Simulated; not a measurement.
# Thickness series of a Os/BeO/Rh junction

Aim: the conductance of Os/BeO/Rh junctions as the barrier thickens. The lower electrode is Os hcp(0001), the upper one Rh fcc(111); the barrier is BeO wurtzite(0001) (whole bilayers). In the first transport cell, after relaxation, the nearest pair of electrode and barrier is Os–O at 2.15 Å, along the normal, at the lower face and Rh–Be at 2.46 Å, along the normal, at the upper one. All share a net of side 2.75 Å, which strains the lower electrode by +0.0 %, the upper one by +1.5 % and the barrier by +1.5 %, against typed lattice constants near PBE's. The first steps treat the bulk electrodes alone.

Method: PBE DFT, plane waves, PAW files, in the first sound run; inputs show where later runs differ.

## Step 1: Set-up

The structure is hexagonal, space group P6_3/mmc (No. 194). Conventional cell: a = 2.750 Å, b = 2.750 Å, c = 4.350 Å, α = 90.00°, β = 90.00°, γ = 120.00°. Nearest to Os lie 12 Os at 2.69 to 2.75 Å.

## Step 2: The strained electrode, 2 atoms, electrode Os hcp(0001)

The electrode is held to the junction's net and relaxed along the normal; its spacing is used for the ideal lead layers.

Input file input.yaml:

```yaml
crystal:
  lattice:
    - [2.75, 0.0, 0.0]
    - [-1.375, 2.3815698604, 0.0]
    - [0.0, 0.0, 4.35]
  atoms:
    - { symbol: Os, position: [0.0, 0.0, 0.0] }
    - { symbol: Os, position: [0.3333333333, 0.6666666667, 0.5] }
kpoints:
  mp_grid: { grid: [18, 18, 7] }
scf:
  occupations: { method: fermi_dirac, width: 0.1 }
  max_iter: 150
hamiltonian:
  xc: pbe
relax:
  f_tol: 0.01
  max_steps: 40
  cell: { fix: [a, b, angles] }
```

On the command line:

```sh
> dft run input.yaml --threads 4 --pin off --max-ram 12288MiB --backend cpu --events-out ev --progress --plain --runs-dir out
```

Numbers of over 12 decimals in the logs are rounded to 6 here.

Output:

```text
Engine: dft, aarch64-unknown-linux-gnu
Pseudopotentials: kind: paw
Pseudopotential: Os, paw, valence charge 16, recommended cutoff 420 eV (normal), Os.paw
Functional definition: PBE
  parameter kappa = 0.804
  parameter beta = 0.066725
  exchange = pbe_x(kappa = kappa, mu = beta*pi^2/3)
  correlation = pbe_c(beta = beta)
Crystal: 2 atoms, lattice volume = 28.490 Å³
Basis set: ecut = 420 eV, 573 PW (Γ), exchange–correlation on 40×40×60 points (8 copies of the dense FFT grid, shifted against one another)
Bands: 20, of which v1, the nominal top of the filled ones, is band 16 counted from 1 (15 counted from 0)
Symmetry: 24 space group operations
Space group: P63/mmc (ITA 194), of the structure as read, at distance tolerance 3.1e-5 Å
k-points: 148 of 2268
Non-local potential: Os, projectors of the file, l = 0: 3, l = 1: 2, l = 2: 2, l = 3: 1
PAW form: soft (Blöchl's): semilocal exchange-correlation on the pseudo side does not see the compensation charge
PAW one-centre angular grid: Os, 590 points (default); XC on 64 Gauss nodes
Initial density: superposition of atomic densities (neutral atoms: chi_scale 0, normalization atom), corrected by the library's trained network
Initial wavefunctions: pseudopotential atomic-orbital guess
Functional: x = pbe(κ = 0.804, μ = 0.219515), c = pbe(β = 0.066725)
SCF iter   1: F=—  HF=-22769.108545 eV  |F-HF|=—  |Δ(HF+E_count)|=         —  Δρ=9.17e-3  dr2=8.54e-3  ethr=1.77e-3  ⟨swp⟩=4.6  Hψ=11513  notcnv=0
preconditioner: auto → none  [metal: Δε(μ)=0.039 eV  Ē_g=6.710 eV  σ=0.100 eV  W_gap=0.10  n_scr=8 (ndim 8)  ℏωp=27.8 eV  f_vac=0.000  D(μ)=1.34/eV (n_scr^D=10)  sad-step TF]
SCF iter   2: F=—  HF=-22769.111787 eV  |F-HF|=—  |Δ(HF+E_count)|=   3.24e-3  Δρ=5.38e-3  dr2=2.90e-3  ethr=2.67e-5  ⟨swp⟩=1.9  Hψ=5030  notcnv=0
SCF iter   3: F=—  HF=-22769.113310 eV  |F-HF|=—  |Δ(HF+E_count)|=   1.52e-3  Δρ=2.40e-4  dr2=8.39e-6  ethr=9.07e-6  ⟨swp⟩=2.0  Hψ=4162  notcnv=0
SCF iter   4: F=—  HF=-22769.113288 eV  |F-HF|=—  |Δ(HF+E_count)|=   2.23e-5  Δρ=4.52e-5  dr2=2.98e-7  ethr=2.62e-8  ⟨swp⟩=2.1  Hψ=4267  notcnv=0
iter 5 did not close the SCF: its close was put off for the readings that it lacked (scf_convergence_deferred on its scf_iter line)
SCF iter   5: F=-22769.113288 eV  HF=-22769.113288 eV  |F-HF|=1.06e-9  |Δ(HF+E_count)|=   1.42e-8  Δρ=5.74e-6  dr2=4.63e-9  ethr=9.31e-10  ⟨swp⟩=2.1  Hψ=4318  notcnv=0
SCF iter   6: F=-22769.113288 eV  HF=-22769.113288 eV  |F-HF|=1.24e-10  |Δ(HF+E_count)|=  1.46e-10  Δρ=1.33e-6  dr2=2.54e-10  ethr=1.45e-11  ⟨swp⟩=1.1  Hψ=9469  notcnv=0
SCF 1 converged in 6 iterations: F = -22769.113288 eV  dr2 = 2.54e-10
  greatest PAW one-centre occupation: 1.000 electrons in one spin orbital (limit 2), on the Os atom at site 1 (counted from 0), in its partial waves of l = 0
relax step   1: F+E_penalty+E_count = -22769.11328757 eV  Δ(F+E_penalty+E_count) = +0.000e0 eV  max|allowed force component| = 6.939e-17 eV/Å  Δτ_max = 0.0000 Å  P = +1.026 GPa  Ω = 28.490 Å³  fix = [a, b, alpha, beta, gamma]  reactions: a +1.319, b +1.319 GPa  (6 SCF iters, dr2 threshold 1.00e-7 eV, accepted)
Crystal: 2 atoms, lattice volume = 28.531 Å³
Initial density: handed on by an earlier stage of this run
Initial wavefunctions: those handed on with the density
iter 1 solved again at ethr=6.06e-9 eV; its pass at ethr=3.10e-3 eV (dr2=1.94e-6 eV) is discarded
SCF iter   1: F=—  HF=-22769.113249 eV  |F-HF|=—  |Δ(HF+E_count)|=         —  Δρ=1.42e-4  dr2=4.22e-6  ethr=6.06e-9  ⟨swp⟩=3.0  Hψ=16198  notcnv=0
preconditioner: auto → none  [metal: Δε(μ)=0.035 eV  Ē_g=6.683 eV  σ=0.100 eV  W_gap=0.09  n_scr=8 (ndim 8)  ℏωp=27.8 eV  f_vac=0.000  D(μ)=1.34/eV (n_scr^D=10)]
SCF iter   2: F=—  HF=-22769.113225 eV  |F-HF|=—  |Δ(HF+E_count)|=   2.39e-5  Δρ=5.79e-5  dr2=4.49e-7  ethr=6.06e-9  ⟨swp⟩=2.2  Hψ=4309  notcnv=0
iter 3 did not close the SCF: its close was put off for the readings that it lacked (scf_convergence_deferred on its scf_iter line)
SCF iter   3: F=-22769.113225 eV  HF=-22769.113225 eV  |F-HF|=5.97e-9  |Δ(HF+E_count)|=   2.25e-8  Δρ=1.21e-5  dr2=1.28e-8  ethr=1.40e-9  ⟨swp⟩=2.1  Hψ=3810  notcnv=0
iter 4 did not close the SCF: its close was put off for the readings that it lacked (scf_convergence_deferred on its scf_iter line)
SCF iter   4: F=-22769.113225 eV  HF=-22769.113225 eV  |F-HF|=7.28e-12  |Δ(HF+E_count)|=   6.62e-9  Δρ=9.89e-7  dr2=7.78e-11  ethr=4.01e-11  ⟨swp⟩=2.1  Hψ=4596  notcnv=0
iter 5 did not close the SCF: its close was put off for the readings that it lacked (scf_convergence_deferred on its scf_iter line)
SCF iter   5: F=-22769.113225 eV  HF=-22769.113225 eV  |F-HF|=1.09e-11  |Δ(HF+E_count)|=  1.82e-11  Δρ=1.77e-7  dr2=6.29e-12  ethr=1.00e-12  ⟨swp⟩=1.5  Hψ=3573  notcnv=0
SCF iter   6: F=-22769.113225 eV  HF=-22769.113225 eV  |F-HF|=3.64e-12  |Δ(HF+E_count)|=  7.28e-12  Δρ=2.60e-8  dr2=7.75e-14  ethr=1.00e-12  ⟨swp⟩=1.0  Hψ=6512  notcnv=0
SCF 2 converged in 6 iterations: F = -22769.113225 eV  dr2 = 7.75e-14
relax step   2: F+E_penalty+E_count = -22769.11322481 eV  Δ(F+E_penalty+E_count) = +6.276e-5 eV  max|allowed force component| = 5.089e-17 eV/Å  Δτ_max = 0.0000 Å  P = +0.418 GPa  Ω = 28.531 Å³  energy of the carried Pulay correction = -2.394e-5 eV  fix = [a, b, alpha, beta, gamma]  (6 SCF iters, dr2 threshold 2.00e-7 eV, rejected (line search))
Crystal: 2 atoms, lattice volume = 28.505 Å³
iter 1 solved again at ethr=2.39e-9 eV; its pass at ethr=3.10e-3 eV (dr2=7.65e-7 eV) is discarded
SCF iter   1: F=—  HF=-22769.113323 eV  |F-HF|=—  |Δ(HF+E_count)|=         —  Δρ=8.93e-5  dr2=1.66e-6  ethr=2.39e-9  ⟨swp⟩=3.0  Hψ=16197  notcnv=0
preconditioner: auto → none  [metal: Δε(μ)=0.038 eV  Ē_g=6.692 eV  σ=0.100 eV  W_gap=0.09  n_scr=8 (ndim 8)  ℏωp=27.8 eV  f_vac=0.000  D(μ)=1.34/eV (n_scr^D=10)]
SCF iter   2: F=—  HF=-22769.113300 eV  |F-HF|=—  |Δ(HF+E_count)|=   2.34e-5  Δρ=3.62e-5  dr2=1.77e-7  ethr=2.39e-9  ⟨swp⟩=2.3  Hψ=4465  notcnv=0
SCF iter   3: F=—  HF=-22769.113300 eV  |F-HF|=—  |Δ(HF+E_count)|=   7.65e-9  Δρ=7.49e-6  dr2=4.92e-9  ethr=5.54e-10  ⟨swp⟩=2.1  Hψ=3868  notcnv=0
SCF iter   4: F=—  HF=-22769.113300 eV  |F-HF|=—  |Δ(HF+E_count)|=   2.50e-9  Δρ=6.06e-7  dr2=2.73e-11  ethr=1.54e-11  ⟨swp⟩=2.1  Hψ=4609  notcnv=0
iter 5 did not close the SCF: its close was put off for the readings that it lacked (scf_convergence_deferred on its scf_iter line)
SCF iter   5: F=-22769.113300 eV  HF=-22769.113300 eV  |F-HF|=3.64e-12  |Δ(HF+E_count)|=  1.82e-11  Δρ=9.72e-8  dr2=1.92e-12  ethr=1.00e-12  ⟨swp⟩=1.0  Hψ=2960  notcnv=0
iter 6 did not close the SCF: its close was put off for the readings that it lacked (scf_convergence_deferred on its scf_iter line)
SCF iter   6: F=-22769.113300 eV  HF=-22769.113300 eV  |F-HF|=3.64e-12  |Δ(HF+E_count)|=  7.28e-12  Δρ=1.72e-8  dr2=4.12e-14  ethr=1.00e-12  ⟨swp⟩=1.0  Hψ=2960  notcnv=0
iter 7 did not close the SCF: its close was put off for the readings that it lacked (scf_convergence_deferred on its scf_iter line)
SCF iter   7: F=-22769.113300 eV  HF=-22769.113300 eV  |F-HF|=7.28e-12  |Δ(HF+E_count)|=  1.09e-11  Δρ=3.50e-9  dr2=3.04e-15  ethr=1.00e-12  ⟨swp⟩=1.0  Hψ=2960  notcnv=0
iter 8 did not close the SCF: its close was put off for the readings that it lacked (scf_convergence_deferred on its scf_iter line)
SCF iter   8: F=-22769.113300 eV  HF=-22769.113300 eV  |F-HF|=1.46e-11  |Δ(HF+E_count)|=  1.09e-11  Δρ=7.36e-10  dr2=1.45e-16  ethr=1.00e-12  ⟨swp⟩=1.0  Hψ=2960  notcnv=0
SCF iter   9: F=-22769.113300 eV  HF=-22769.113300 eV  |F-HF|=0.00e0  |Δ(HF+E_count)|=  1.09e-11  Δρ=1.84e-10  dr2=8.62e-18  ethr=1.00e-12  ⟨swp⟩=2.0  Hψ=7299  notcnv=0
SCF 3 converged in 9 iterations: F = -22769.113300 eV  dr2 = 8.62e-18
relax step   3: F+E_penalty+E_count = -22769.11329991 eV  Δ(F+E_penalty+E_count) = -1.234e-5 eV  max|allowed force component| = 1.018e-16 eV/Å  Δτ_max = 0.0000 Å  P = +0.798 GPa  Ω = 28.505 Å³  energy of the carried Pulay correction = -8.957e-6 eV  fix = [a, b, alpha, beta, gamma]  reactions: a +1.198, b +1.198 GPa  (9 SCF iters, accepted)
Initial wavefunctions: pseudopotential atomic-orbital guess (no wavefunctions were taken with the density)
iter 1 solved again at ethr=7.65e-9 eV; its pass at ethr=3.10e-3 eV (dr2=2.45e-6 eV) is discarded
SCF iter   1: F=—  HF=-22769.113332 eV  |F-HF|=—  |Δ(HF+E_count)|=         —  Δρ=2.39e-6  dr2=2.64e-10  ethr=7.65e-9  ⟨swp⟩=3.2  Hψ=20646  notcnv=0
preconditioner: auto → none  [metal: Δε(μ)=0.038 eV  Ē_g=6.691 eV  σ=0.100 eV  W_gap=0.09  n_scr=8 (ndim 8)  ℏωp=27.8 eV  f_vac=0.000  D(μ)=1.34/eV (n_scr^D=10)]
SCF iter   2: F=—  HF=-22769.113309 eV  |F-HF|=—  |Δ(HF+E_count)|=   2.30e-5  Δρ=9.04e-7  dr2=3.41e-11  ethr=1.00e-12  ⟨swp⟩=3.0  Hψ=6221  notcnv=0
iter 3 did not close the SCF: its close was put off for the readings that it lacked (scf_convergence_deferred on its scf_iter line)
SCF iter   3: F=-22769.113309 eV  HF=-22769.113309 eV  |F-HF|=7.28e-12  |Δ(HF+E_count)|=  1.09e-11  Δρ=2.28e-7  dr2=2.22e-12  ethr=1.00e-12  ⟨swp⟩=1.0  Hψ=2960  notcnv=0
iter 4 did not close the SCF: its close was put off for the readings that it lacked (scf_convergence_deferred on its scf_iter line)
SCF iter   4: F=-22769.113309 eV  HF=-22769.113309 eV  |F-HF|=1.82e-11  |Δ(HF+E_count)|=  7.28e-12  Δρ=4.60e-8  dr2=1.10e-13  ethr=1.00e-12  ⟨swp⟩=1.0  Hψ=2960  notcnv=0
iter 5 did not close the SCF: its close was put off for the readings that it lacked (scf_convergence_deferred on its scf_iter line)
SCF iter   5: F=-22769.113309 eV  HF=-22769.113309 eV  |F-HF|=7.28e-12  |Δ(HF+E_count)|=  3.64e-12  Δρ=7.96e-9  dr2=8.77e-15  ethr=1.00e-12  ⟨swp⟩=1.0  Hψ=2960  notcnv=0
iter 6 did not close the SCF: its close was put off for the readings that it lacked (scf_convergence_deferred on its scf_iter line)
SCF iter   6: F=-22769.113309 eV  HF=-22769.113309 eV  |F-HF|=7.28e-12  |Δ(HF+E_count)|=  7.28e-12  Δρ=1.71e-9  dr2=3.12e-16  ethr=1.00e-12  ⟨swp⟩=1.0  Hψ=2960  notcnv=0
SCF iter   7: F=-22769.113309 eV  HF=-22769.113309 eV  |F-HF|=3.64e-12  |Δ(HF+E_count)|=    0.00e0  Δρ=4.66e-10  dr2=1.29e-17  ethr=1.00e-12  ⟨swp⟩=1.9  Hψ=6987  notcnv=0
SCF 4 converged in 7 iterations: F = -22769.113309 eV  dr2 = 1.29e-17
relax step   4: F+E_penalty+E_count = -22769.11330877 eV  Δ(F+E_penalty+E_count) = -8.855e-6 eV  max|allowed force component| = 1.018e-16 eV/Å  Δτ_max = 0.0000 Å  P = +0.798 GPa  Ω = 28.505 Å³  fix = [a, b, alpha, beta, gamma]  reactions: a +1.197, b +1.197 GPa  stress off target by 2.20e-3 GPa on what of the cell is left free  SCF on the basis re-selected at this cell (its energy is not comparable with the rows above)  (7 SCF iters)
basis re-selected at this cell: Δ(F+E_penalty+E_count) = -8.855e-6 eV, ΔP = -0.001 GPa vs the last step (what re-selecting the basis moved, of the pressure what is left beyond the Pulay correction that the steps carried, after the strain that the cell walked since its last selection, with what the two solves' SCF thresholds leave and, on support functions, any second-order correction that the steps lacked; it is no m [...]
SCF converged after 7 iterations
Free energy (F): -22769.113309 eV
Harris-Foulkes:  -22769.113309 eV  (|F-HF|=3.64e-12)
Internal energy: -22769.069987 eV  (E = F + TS)
E sigma→0 (E₀):  -22769.091648 eV
Entropy (-TS):   -0.043322 eV (-21.661 meV/atom)
Fermi energy:    25.468979 eV
--- Per-component energies (eV) ---
  E_band       = -146.216692
  E_kinetic    = 1123.200815
  E_local      = -1603.113594  (includes V_loc(G=0)·N_el)
  E_nonlocal   = -4.074113
  E_hartree    = 662.327791
  E_xc         = -533.426208
  E_vxc        = -568.146090  (∫ρ·V_xc dr)
  E_paw        = -18023.426234  (= ΣΔE_a)
  E_vpaw       = -418.739104  (= ΣTr[D̂ρ^β])
  E_aug_tail   = -0.000188  (compensation charges beyond the density's cutoff)
  E_ewald      = -4390.558256
  E_smearing   = -0.043322  (= −TS)
  E_closure    = 0.000000  (closes the sum)
  Σ components = -22769.113309   (vs F -22769.113309, Δ=0.00e0)
--- Forces (eV/Å), atoms counted from 1 ---
  atom   1  Os    -0.00000000     0.00000000     0.00000000
  atom   2  Os     0.00000000    -0.00000000     0.00000000
  max |Σ_I F_I| component: 1.85e-17 eV/Å
--- Stress (GPa, compression-positive) ---
        1.197367      -0.000000       0.000000
        0.000000       1.197367       0.000000
        0.000000       0.000000      -0.002196
  P = ⅓ Tr σ = 0.7975 GPa (7.975 kbar)
--- Relaxed structure (3 steps of the walk, 2 accepted, 1 SCFs on fresh bases) ---
  F+E_penalty+E_count = -22769.11330877 eV   max|allowed force component| = 1.018e-16 eV/Å   (the final SCF, on the basis selected at the relaxed cell)
  cell:  # Å, volume = 28.5051 Å³
    - [2.750000, 0, 0.0]
    - [-1.375000, 2.381570, 0.0]
    - [0.0, 0.0, 4.352375]
  atoms:
    - { symbol: Os, position: [9.251858539620026e-18, -5.0885221963063406e-17, 0.0] }
    - { symbol: Os, position: [0.333333, 0.666667, 0.5] }
```

It took 3.3 s on 4 threads of Arm Neoverse V2, shared host; peak memory 0.32 GiB.

Little changed from the start: no atom moved by 0.005 Å and no cell edge by 0.1 %.

Numbers from this step:

```
free energy  : -22769.1133 eV
Fermi energy : 25.47 eV
pressure     : 0.7975 GPa
```

## Step 3: The strained electrode, 3 atoms, electrode Rh fcc(111)

System of this step: Rh. Symmetry: R-3m, No. 166, trigonal system. The conventional cell has a = 2.750 Å, b = 2.750 Å, c = 6.562 Å, α = 90.00°, β = 90.00°, γ = 120.00°. Nearest to Rh lie 12 Rh at 2.70 to 2.75 Å.

The electrode is held to the junction's net and relaxed along the normal; its spacing is used for the ideal lead layers.

input.yaml, the sections that differ from step 2:

```yaml
crystal:
  lattice:
    - [2.75, 0.0, 0.0]
    - [-1.375, 2.3815698604, 0.0]
    - [0.0, 0.0, 6.5621150532]
  atoms:
    - { symbol: Rh, position: [0.0, 0.0, 0.0] }
    - { symbol: Rh, position: [0.3333333333, 0.6666666667, 0.3333333333] }
    - { symbol: Rh, position: [0.6666666667, 0.3333333333, 0.6666666667] }
kpoints:
  mp_grid: { grid: [18, 18, 5] }
# scf, hamiltonian, relax: as in step 2
```

Output:

```text
[...]
Crystal: 3 atoms, lattice volume = 42.977 Å³
Basis set: ecut = 420 eV, 843 PW (Γ), exchange–correlation on 40×40×90 points (8 copies of the dense FFT grid, shifted against one another)
Bands: 31, of which v1, the nominal top of the filled ones, is band 26 counted from 1 (25 counted from 0)
Symmetry: 36 space group operations
[...]
k-points: 165 of 1620
[...]
SCF iter   1: F=—  HF=-19208.698188 eV  |F-HF|=—  |Δ(HF+E_count)|=         —  Δρ=3.16e-3  dr2=1.09e-3  ethr=1.77e-3  ⟨swp⟩=5.0  Hψ=17190  notcnv=0
[...]
SCF iter   6: F=-19208.700884 eV  HF=-19208.700884 eV  |F-HF|=1.31e-10  |Δ(HF+E_count)|=   3.37e-8  Δρ=4.72e-6  dr2=3.47e-9  ethr=1.87e-10  ⟨swp⟩=2.1  Hψ=16969  notcnv=0
SCF 1 converged in 6 iterations: F = -19208.700884 eV  dr2 = 3.47e-9
[...]
relax step   1: F+E_penalty+E_count = -19208.70088450 eV  Δ(F+E_penalty+E_count) = +0.000e0 eV  max|allowed force component| = 8.097e-27 eV/Å  Δτ_max = 0.0000 Å  P = -4.170 GPa  Ω = 42.977 Å³  fix = [a, b, alpha, beta, gamma]  reactions: a -7.122, b -7.122 GPa  (6 SCF iters, dr2 threshold 1.00e-7 eV, accepted)
Crystal: 3 atoms, lattice volume = 43.239 Å³
Basis set: ecut = 420 eV, 845 PW (Γ), exchange–correlation on 40×40×90 points (8 copies of the dense FFT grid, shifted against one another)
[...]
SCF iter   6: F=-19208.701112 eV  HF=-19208.701112 eV  |F-HF|=1.75e-10  |Δ(HF+E_count)|=   1.13e-9  Δρ=1.83e-6  dr2=5.97e-10  ethr=1.46e-11  ⟨swp⟩=1.2  Hψ=14572  notcnv=0
SCF 2 converged in 6 iterations: F = -19208.701112 eV  dr2 = 5.97e-10
relax step   2: F+E_penalty+E_count = -19208.70111242 eV  Δ(F+E_penalty+E_count) = -2.279e-4 eV  max|allowed force component| = 1.625e-27 eV/Å  Δτ_max = 0.0000 Å  P = -5.649 GPa  Ω = 43.239 Å³  energy of the carried Pulay correction = -1.732e-4 eV  fix = [a, b, alpha, beta, gamma]  reactions: a -7.865, b -7.865 GPa  (6 SCF iters, dr2 threshold 3.00e-7 eV, accepted)
Crystal: 3 atoms, lattice volume = 43.131 Å³
[...]
SCF iter   6: F=-19208.701601 eV  HF=-19208.701601 eV  |F-HF|=4.37e-11  |Δ(HF+E_count)|=  2.91e-10  Δρ=9.54e-7  dr2=1.33e-10  ethr=3.01e-12  ⟨swp⟩=1.0  Hψ=15007  notcnv=0
SCF 3 converged in 6 iterations: F = -19208.701601 eV  dr2 = 1.33e-10
relax step   3: F+E_penalty+E_count = -19208.70160116 eV  Δ(F+E_penalty+E_count) = -4.887e-4 eV  max|allowed force component| = 1.130e-27 eV/Å  Δτ_max = 0.0000 Å  P = -5.049 GPa  Ω = 43.131 Å³  energy of the carried Pulay correction = -1.019e-4 eV  fix = [a, b, alpha, beta, gamma]  reactions: a -7.564, b -7.564 GPa  (6 SCF iters, dr2 threshold 3.00e-7 eV, accepted)
[...]
SCF iter   8: F=-19208.701708 eV  HF=-19208.701708 eV  |F-HF|=7.28e-12  |Δ(HF+E_count)|=  1.09e-11  Δρ=1.49e-9  dr2=5.37e-16  ethr=1.00e-12  ⟨swp⟩=2.0  Hψ=14396  notcnv=0
SCF 4 converged in 8 iterations: F = -19208.701708 eV  dr2 = 5.37e-16
relax step   4: F+E_penalty+E_count = -19208.70170780 eV  Δ(F+E_penalty+E_count) = -1.066e-4 eV  max|allowed force component| = 7.152e-29 eV/Å  Δτ_max = 0.0000 Å  P = -5.050 GPa  Ω = 43.131 Å³  fix = [a, b, alpha, beta, gamma]  reactions: a -7.565, b -7.565 GPa  stress off target by 1.92e-2 GPa on what of the cell is left free  SCF on the basis re-selected at this cell (its energy is not comparable with the rows above)  (8 SCF iters)
[...]
SCF converged after 8 iterations
Free energy (F): -19208.701708 eV
[...]
Internal energy: -19208.554236 eV  (E = F + TS)
E sigma→0 (E₀):  -19208.627972 eV
Entropy (-TS):   -0.147472 eV (-49.157 meV/atom)
Fermi energy:    21.127469 eV
[...]
--- Stress (GPa, compression-positive) ---
       -7.565087       0.000000      -0.000000
        0.000000      -7.565087       0.000000
       -0.000000       0.000000      -0.019173
  P = ⅓ Tr σ = -5.0498 GPa (-50.498 kbar)
--- Relaxed structure (3 steps of the walk, 3 accepted, 1 SCFs on fresh bases) ---
[...]
cell:  # Å, volume = 43.1313 Å³
    - [2.750000, 0, 0]
    - [-1.375000, 2.381570, 0]
    - [0, 0, 6.585612]
  atoms:
    - { symbol: Rh, position: [0, 0, 0] }
    - { symbol: Rh, position: [0.333333, 0.666667, 0.333333] }
    - { symbol: Rh, position: [0.666667, 0.333333, 0.666667] }
```

Run time: 6.9 s. Hardware: 4 threads; peak memory 0.41 GiB.

Relaxation path:

```csv
step,energy less that of the first step (eV),largest force component (eV/Å),pressure (GPa),volume (Å³)
1,0.0000,0.0000,-4.17,42.98
2,-0.0002,0.0000,-5.65,43.24
3,-0.0007,0.0000,-5.05,43.13
4*,-0.0008,0.0000,-5.05,43.13
```

Relaxation steps marked * repeat the geometry before them on a plane-wave basis chosen anew for their cell, so energy and pressure can jump there.

The run keeps the 36 symmetry operations that it works with, so distortions that break them were not tested.

```csv
"conventional cell, symmetrised",before,after,change
a (Å),2.750,2.750,-0.0 %
b (Å),2.750,2.750,-0.0 %
c (Å),6.562,6.586,+0.4 %
volume (Å³/atom),14.33,14.38,+0.4 %
```

The relaxed structure:

```
Rh
1.0
     2.75000    0.00000    0.00000
    -1.37500    2.38157    0.00000
     0.00000    0.00000    6.58561
Rh
3
Cartesian
  0.0000 0.0000 0.0000
  0.0000 1.5877 2.1952
  1.3750 0.7939 4.3904
```

This step gave:

| Property | Result |
| --- | --- |
| free energy | -19208.7017 eV |
| Fermi energy | 21.13 eV |
| pressure | -5.050 GPa |

The cell grew by 0.4 % in volume.

[end of part 1 of 5]

[Logs are printed without paths, hosts, clocks, repeated set-up lines and the standing remarks that a program may print on its own settings, such as how far it seeks lower states.]

[Hosts, paths, dates, database ids (printed as entryN), source tags and the programs' standing remarks are cut or masked in the printed files.]
